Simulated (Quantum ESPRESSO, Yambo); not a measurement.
Two runs on BiAs (buckled honeycomb monolayer).

The cell holds 2 atoms: 1 As and 1 Bi. Cell: a = 4.005 Å, b = 4.005 Å, c = 14.000 Å, α = 90.0°, β = 90.0°, γ = 120.0°. Vacuum lies along c.

```
As Bi
1.0
     4.00520    0.00000    0.00000
    -2.00260    3.46861    0.00000
     0.00000    0.00000   14.00000
As Bi
1 1
Direct
  0.33333 0.66667 0.44462
  0.66667 0.33333 0.55538
```

The structure was relaxed with PBE. The runs that relaxed it are not among those shown. Spin-orbit coupling is left out unless a run names it.

The first (Yambo, G0W0 on PBE, norm-conserving files, 6×6×1 mesh, 40 bands, screening to 54.4 eV, Godby-Needs plasmon pole) moved the gap on the mesh from 1.06 eV to 1.95 eV.

Question: What gap does the second give (Yambo, evGW0 on PBE, norm-conserving files, 6×6×1 mesh, 40 bands, screening to 54.4 eV, Godby-Needs plasmon pole, carried to self-consistency)?

2.18 eV, that is +0.22 eV from the first. Updating the levels in G widens the gap a little.

Where an edge is built on 6p states of lead, bismuth or thallium, scalar-relativistic gaps usually stand too wide, by a few tenths to over one eV.

The norm-conserving file of at least one element keeps a d shell over frozen s and p shells of the same row. Exchange with those shells is missing from the self-energy, an error of 0.3 to 0.9 eV in cases checked, whose sign depends on which edge lies on those atoms.

Measured cost of this study's runs, whether or not they are used above (PBE, BiAs, 2 atoms, cutoff 76 Ry), all on 4 MPI ranks of Arm Neoverse V2, shared host:

| program | run | k-mesh | bands | wall time |
| --- | --- | --- | --- | --- |
| Quantum ESPRESSO's pw.x | SCF | 9×9×1 | – | 15 s |
| Quantum ESPRESSO's pw.x | states at fixed density | 6×6×1 | 40 | 8.6 s |

Each time is that of one step. Some steps read the files of earlier runs, which need not all be listed here.

[Paths, hosts, dates, memory and timing lines, banners, echoed tables and standing remarks are left out of the program output.]

[Logs are printed without paths, hosts, clocks, repeated set-up lines and the standing remarks that a program may print on its own settings, such as how far it seeks lower states.]

[Runs of the session that timed out or met a known fault of the program may be left out.]

[Hosts, paths, dates, database ids (printed as entryN), source tags and the programs' standing remarks are cut or masked in the printed files.]

[This study's Quantum ESPRESSO runs used version 7.5.]
